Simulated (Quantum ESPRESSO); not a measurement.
**Magnetic state of Yb3InC from several starts**

Aim: find out which collinear order of Yb3InC costs least.

Method: PBE with U = 4.8 eV on Yb f (atomic projectors); plane waves with SSSP 1.3 efficiency PBE potentials, no spin-orbit coupling, in Quantum ESPRESSO 7.5.

## Step 1: The structure

Symmetry: Pm-3m, No. 221, cubic system. The conventional cell has a = 5.063 Å, b = 5.063 Å, c = 5.063 Å, α = 90.00°, β = 90.00°, γ = 90.00°. Nearest to Yb lie 2 C at 2.53 Å and 4 In at 3.58 Å and 8 Yb at 3.58 Å. Nearest to In lie 12 Yb at 3.58 Å. Nearest to C lie 6 Yb at 2.53 Å. Farther neighbours are not listed.

The cell comes from Materials Project 2023-11-01, a database of computed structures, and need not be the stable phase.

## Step 2: Run 1, typed as ferro +++

The signs are those of the starting moments on the seeded atoms, the atoms that are given a moment.

Input file pw.in:

```
&CONTROL
  calculation = 'scf'
  prefix = 'pwscf'
  outdir = './tmp'
  pseudo_dir = './pseudo'
  disk_io = 'nowf'
  tprnfor = .true.
  tstress = .true.
/
&SYSTEM
  ibrav = 0
  celldm(1) = 8
  nat = 5
  ntyp = 3
  ecutwfc = 50
  ecutrho = 400
  nbnd = 57
  occupations = 'smearing'
  smearing = 'fd'
  degauss = 0.00367493
  nspin = 2
  starting_magnetization(1) = 0.0417
  starting_magnetization(2) = 0
  starting_magnetization(3) = 0
/
&ELECTRONS
  conv_thr = 1d-08
  electron_maxstep = 150
  mixing_beta = 0.3
/
ATOMIC_SPECIES
Yb    173.0540 Yb.paw.z_24.atompaw.wentzcovitch.v1.2.upf
In    114.8180 In.pbe-dn-rrkjus_psl.0.2.2.UPF
C      12.0110 C.pbe-n-kjpaw_psl.1.0.0.UPF
CELL_PARAMETERS alat
   1.1960187664166    0.0000000000000    0.0000000000000
   0.0000000000000    1.1960187664166    0.0000000000000
   0.0000000000000    0.0000000000000    1.1960187664166
ATOMIC_POSITIONS crystal
Yb      0.5000000000    0.0000000000    0.5000000000
Yb      0.5000000000    0.5000000000    0.0000000000
Yb      0.0000000000    0.5000000000    0.5000000000
In      0.0000000000    0.0000000000    0.0000000000
C       0.5000000000    0.5000000000    0.5000000000
K_POINTS automatic
6 6 6 0 0 0
HUBBARD {atomic}
U Yb-4f 4.8000
```

The run is started by

```
$ OMP_NUM_THREADS=1 mpirun -n 4 pw.x -nk 4 -in pw.in > pw.out
```

The log of the run:

```text
Program PWSCF v.7.5 starts

     file Yb.paw.z_24.atompaw.wentzcovitch.v1.2.upf: wavefunction(s)  6S 0P 5D 0D 4F 0F renormalized
     file In.pbe-dn-rrkjus_psl.0.2.2.UPF: wavefunction(s)  5S renormalized
     file C.pbe-n-kjpaw_psl.1.0.0.UPF: wavefunction(s)  2S 2P renormalized
     Message from routine setup:
     using ibrav=0 with symmetry is DISCOURAGED, use correct ibrav instead

     K-points division:     npool     =       4
     Subspace diagonalization in iterative solution of the eigenvalue problem:

     G-vector sticks info
     --------------------
     sticks:   dense  smooth     PW     G-vecs:    dense   smooth      PW
     Sum        2917    1457    421               118265    41851    6619

     Using Slab Decomposition

     bravais-lattice index     =            0
     lattice parameter (alat)  =       8.0000  a.u.
     unit-cell volume          =     875.9593 (a.u.)^3
     number of atoms/cell      =            5
     number of atomic types    =            3
     number of electrons       =        89.00
     number of Kohn-Sham states=           57
     kinetic-energy cutoff     =      50.0000  Ry
     charge density cutoff     =     400.0000  Ry
     scf convergence threshold =      1.0E-08
     mixing beta               =       0.3000
     number of iterations used =            8  plain     mixing
     Exchange-correlation= SLA  PW   PBX  PBC
                           (   1   4   3   4   0   0   0)
     Hubbard projectors: atomic
     Hubbard parameters of DFT+U (Dudarev formulation) in eV:
     U(Yb-4f) =  4.8000

     Internal variables: lda_plus_u =T, lda_plus_u_kind = 0

     Internal variables: orbital_resolved =F, hub_pot_fix =F, apply_U = F

     celldm(1)=   8.000000  celldm(2)=   0.000000  celldm(3)=   0.000000
     celldm(4)=   0.000000  celldm(5)=   0.000000  celldm(6)=   0.000000

     crystal axes: (cart. coord. in units of alat)
               a(1) = (   1.196019   0.000000   0.000000 )
               a(2) = (   0.000000   1.196019   0.000000 )
               a(3) = (   0.000000   0.000000   1.196019 )

     reciprocal axes: (cart. coord. in units 2 pi/alat)
               b(1) = (  0.836107  0.000000  0.000000 )
               b(2) = (  0.000000  0.836107  0.000000 )
               b(3) = (  0.000000  0.000000  0.836107 )

     PseudoPot. # 1 for Yb read from file:
     Yb.paw.z_24.atompaw.wentzcovitch.v1.2.upf
     Pseudo is Projector augmented-wave + core cor, Zval = 24.0
     Generated using ATOMPAW code
     Shape of augmentation charge: BESSEL
     Using radial grid of 1117 points,  8 beta functions with:
                l(1) =   0
                l(2) =   0
                l(3) =   1
                l(4) =   1
                l(5) =   2
                l(6) =   2
                l(7) =   3
                l(8) =   3
     Q(r) pseudized with 0 coefficients

     PseudoPot. # 2 for In read from file:
     In.pbe-dn-rrkjus_psl.0.2.2.UPF
     Pseudo is Ultrasoft + core correction, Zval = 13.0
     Generated using "atomic" code by A. Dal Corso  v.5.0.99 svn rev. 10869
     Using radial grid of 1241 points,  6 beta functions with:
                l(1) =   0
                l(2) =   0
                l(3) =   1
                l(4) =   1
                l(5) =   2
                l(6) =   2
     Q(r) pseudized with 0 coefficients

     PseudoPot. # 3 for C  read from file:
     C.pbe-n-kjpaw_psl.1.0.0.UPF
     Pseudo is Projector augmented-wave + core cor, Zval =  4.0
     Generated using "atomic" code by A. Dal Corso  v.5.1
     Shape of augmentation charge: PSQ
     Using radial grid of 1073 points,  4 beta functions with:
                l(1) =   0
                l(2) =   0
                l(3) =   1
                l(4) =   1
     Q(r) pseudized with 0 coefficients

     atomic species   valence    mass     pseudopotential
     Yb               24.00   173.05400     Yb( 1.00)
     In               13.00   114.81800     In( 1.00)
     C                 4.00    12.01100     C ( 1.00)

     Starting magnetic structure
     atomic species   magnetization
     Yb              0.042
     In              0.000
     C               0.000

     48 Sym. Ops., with inversion, found

   Cartesian axes

     site n.     atom                  positions (alat units)
         1        Yb     tau(   1) = (   0.5980094   0.0000000   0.5980094  )
         2        Yb     tau(   2) = (   0.5980094   0.5980094   0.0000000  )
         3        Yb     tau(   3) = (   0.0000000   0.5980094   0.5980094  )
         4        In     tau(   4) = (   0.0000000   0.0000000   0.0000000  )
         5        C      tau(   5) = (   0.5980094   0.5980094   0.5980094  )

     number of k points=    20  Fermi-Dirac smearing, width (Ry)=  0.0037
                       cart. coord. in units 2pi/alat
        k(    1) = (   0.0000000   0.0000000   0.0000000), wk =   0.0046296
        k(    2) = (   0.0000000   0.0000000   0.1393512), wk =   0.0277778
        k(    3) = (   0.0000000   0.0000000   0.2787024), wk =   0.0277778
        k(    4) = (   0.0000000   0.0000000  -0.4180536), wk =   0.0138889
        k(    5) = (   0.0000000   0.1393512   0.1393512), wk =   0.0555556
        [... 15 further k-points ...]

     Dense  grid:   118265 G-vectors     FFT dimensions: (  64,  64,  64)

     Smooth grid:    41851 G-vectors     FFT dimensions: (  45,  45,  45)

     Check: negative core charge=   -0.000001
     Generating pointlists ...
     new r_m :   0.2467 (alat units)  1.9734 (a.u.) for type    1
     new r_m :   0.3489 (alat units)  2.7909 (a.u.) for type    2
     new r_m :   0.2467 (alat units)  1.9734 (a.u.) for type    3

     Initial potential from superposition of free atoms

     starting charge      88.9842, renormalised to      89.0000

     STARTING HUBBARD OCCUPATIONS:

     =================== HUBBARD OCCUPATIONS ===================
     ------------------------ ATOM    1 ------------------------
     Tr[ns(  1)] (up, down, total) =   7.00000  6.00000 13.00000
     Atomic magnetic moment for atom   1 =   1.00000
     [... lines left out ...]
     ------------------------ ATOM    2 ------------------------
     Tr[ns(  2)] (up, down, total) =   7.00000  6.00000 13.00000
     Atomic magnetic moment for atom   2 =   1.00000
     [... lines left out ...]
     ------------------------ ATOM    3 ------------------------
     Tr[ns(  3)] (up, down, total) =   7.00000  6.00000 13.00000
     Atomic magnetic moment for atom   3 =   1.00000
     [... lines left out ...]
     Number of occupied Hubbard levels =   39.0000

     Atomic wfc used for Hubbard projectors are NOT orthogonalized

     Starting wfcs are  109 randomized atomic wfcs
     Checking if some PAW data can be deallocated...

     Self-consistent Calculation

     iteration #  1     ecut=    50.00 Ry     beta= 0.30
     Davidson diagonalization with overlap
     ethr =  1.00E-02,  avg # of iterations =  2.1

     =================== HUBBARD OCCUPATIONS ===================
     ------------------------ ATOM    1 ------------------------
     Tr[ns(  1)] (up, down, total) =   7.01174  7.01066 14.02241
     Atomic magnetic moment for atom   1 =   0.00108
     [... lines left out ...]
     ------------------------ ATOM    2 ------------------------
     Tr[ns(  2)] (up, down, total) =   7.01174  7.01066 14.02241
     Atomic magnetic moment for atom   2 =   0.00108
     [... lines left out ...]
     ------------------------ ATOM    3 ------------------------
     Tr[ns(  3)] (up, down, total) =   7.01174  7.01066 14.02241
     Atomic magnetic moment for atom   3 =   0.00108
     [... lines left out ...]
     Number of occupied Hubbard levels =   42.0672

     total energy              =   -3195.71630632 Ry
     estimated scf accuracy    <       2.60813586 Ry

     total magnetization       =     0.21 Bohr mag/cell
     absolute magnetization    =     0.24 Bohr mag/cell

     iteration #  2     ecut=    50.00 Ry     beta= 0.30
     Davidson diagonalization with overlap
     ethr =  2.93E-03,  avg # of iterations =  2.4

     total energy              =   -3196.27378980 Ry
     estimated scf accuracy    <       0.99195428 Ry

     total magnetization       =     1.29 Bohr mag/cell
     absolute magnetization    =     1.30 Bohr mag/cell

     iteration #  3     ecut=    50.00 Ry     beta= 0.30
     Davidson diagonalization with overlap
     ethr =  1.11E-03,  avg # of iterations =  1.6

     total energy              =   -3196.52479174 Ry
     estimated scf accuracy    <       0.24630381 Ry

     total magnetization       =     0.19 Bohr mag/cell
     absolute magnetization    =     0.19 Bohr mag/cell

     [... further iterations left out ...]

     iteration # 19     ecut=    50.00 Ry     beta= 0.30
     Davidson diagonalization with overlap
     ethr =  6.20E-10,  avg # of iterations =  4.3

     total energy              =   -3196.53077233 Ry
     estimated scf accuracy    <       0.00000045 Ry

     total magnetization       =     0.04 Bohr mag/cell
     absolute magnetization    =     0.04 Bohr mag/cell

     iteration # 20     ecut=    50.00 Ry     beta= 0.30
     Davidson diagonalization with overlap
     ethr =  5.03E-10,  avg # of iterations =  2.6

     total energy              =   -3196.53077314 Ry
     estimated scf accuracy    <       0.00000004 Ry

     total magnetization       =     0.03 Bohr mag/cell
     absolute magnetization    =     0.03 Bohr mag/cell

     iteration # 21     ecut=    50.00 Ry     beta= 0.30
     Davidson diagonalization with overlap
     ethr =  4.92E-11,  avg # of iterations =  5.8

     total energy              =   -3196.53077373 Ry
     estimated scf accuracy    <       0.00000003 Ry

     total magnetization       =     0.02 Bohr mag/cell
     absolute magnetization    =     0.02 Bohr mag/cell

     iteration # 22     ecut=    50.00 Ry     beta= 0.30
     Davidson diagonalization with overlap
     ethr =  3.83E-11,  avg # of iterations =  2.7

     Magnetic moment per site  (integrated on atomic sphere of radius R)
     atom   1 (R=0.247)  charge= 21.1807  magn=  0.0010
     atom   2 (R=0.247)  charge= 21.1807  magn=  0.0010
     atom   3 (R=0.247)  charge= 21.1807  magn=  0.0010
     atom   4 (R=0.349)  charge= 12.2515  magn=  0.0036
     atom   5 (R=0.247)  charge=  3.9661  magn=  0.0019

     End of self-consistent calculation

     =================== HUBBARD OCCUPATIONS ===================
     ------------------------ ATOM    1 ------------------------
     Tr[ns(  1)] (up, down, total) =   6.90357  6.90302 13.80659
     Atomic magnetic moment for atom   1 =   0.00055
     [... lines left out ...]
     ------------------------ ATOM    2 ------------------------
     Tr[ns(  2)] (up, down, total) =   6.90357  6.90302 13.80659
     Atomic magnetic moment for atom   2 =   0.00055
     [... lines left out ...]
     ------------------------ ATOM    3 ------------------------
     Tr[ns(  3)] (up, down, total) =   6.90357  6.90302 13.80659
     Atomic magnetic moment for atom   3 =   0.00055
     [... lines left out ...]
     Number of occupied Hubbard levels =   41.4198

     [... lines left out ...]
     the Fermi energy is    11.2231 ev

!    total energy              =   -3196.53077383 Ry
     estimated scf accuracy    <          7.4E-09 Ry
     smearing contrib. (-TS)   =      -0.00516159 Ry
     internal energy E=F+TS    =   -3196.52561223 Ry

     The total energy is F=E-TS. E is the sum of the following terms:
     one-electron contribution =   -1224.70642601 Ry
     hartree contribution      =     565.85083616 Ry
     xc contribution           =    -167.33162120 Ry
     ewald contribution        =    -906.13995682 Ry
     Hubbard energy            =       0.10054557 Ry
     one-center paw contrib.   =   -1464.29898993 Ry

     total magnetization       =     0.02 Bohr mag/cell
     absolute magnetization    =     0.02 Bohr mag/cell

     convergence has been achieved in  22 iterations

     Forces acting on atoms (cartesian axes, Ry/au):

     atom    1 type  1   force =     0.00000000    0.00000000    0.00000000
     atom    2 type  1   force =     0.00000000    0.00000000    0.00000000
     atom    3 type  1   force =     0.00000000    0.00000000    0.00000000
     atom    4 type  2   force =     0.00000000    0.00000000    0.00000000
     atom    5 type  3   force =     0.00000000    0.00000000    0.00000000

     Total force =     0.000000     Total SCF correction =     0.000000

     Computing stress (Cartesian axis) and pressure

          total   stress  (Ry/bohr**3)                   (kbar)     P=       -5.19
  -0.00003525   0.00000000   0.00000000           -5.19        0.00        0.00
   0.00000000  -0.00003525   0.00000000            0.00       -5.19        0.00
   0.00000000   0.00000000  -0.00003525            0.00        0.00       -5.19

=------------------------------------------------------------------------------=
   JOB DONE.
=------------------------------------------------------------------------------=
```

Wall time 2.8 min (4 MPI ranks of AMD EPYC 7R13 (Zen 3), shared host); peak memory 1.9 GiB.

Spin moment in the atom's sphere by atom:

| atom | spin moment in the atom's sphere (μB) |
| --- | --- |
| Yb1 | 0.0010 |
| Yb2 | 0.0010 |
| Yb3 | 0.0010 |
| In4 | 0.0036 |
| C5 | 0.0019 |

This step gave:

```yaml
smearing_term_ts: 0.07023 eV
pressure: -0.5185 GPa
magnetization: 0.016 μB
absolute_magnetization: 0.016 μB
final_state: non-magnetic
```

(Continued in part 2 of 2.)

[Logs and program files are shortened in this print: banners, set-up blocks, solver, clock and traceback lines can be left out without a mark of their own.]

[Logs are printed without paths, hosts, clocks, repeated set-up lines and the standing remarks that a program may print on its own settings, such as how far it seeks lower states.]

[Hosts, paths, dates, database ids (printed as entryN), source tags and the programs' standing remarks are cut or masked in the printed files.]

[Where a cell is said to come from a database of computed structures, the database is the Materials Project.]
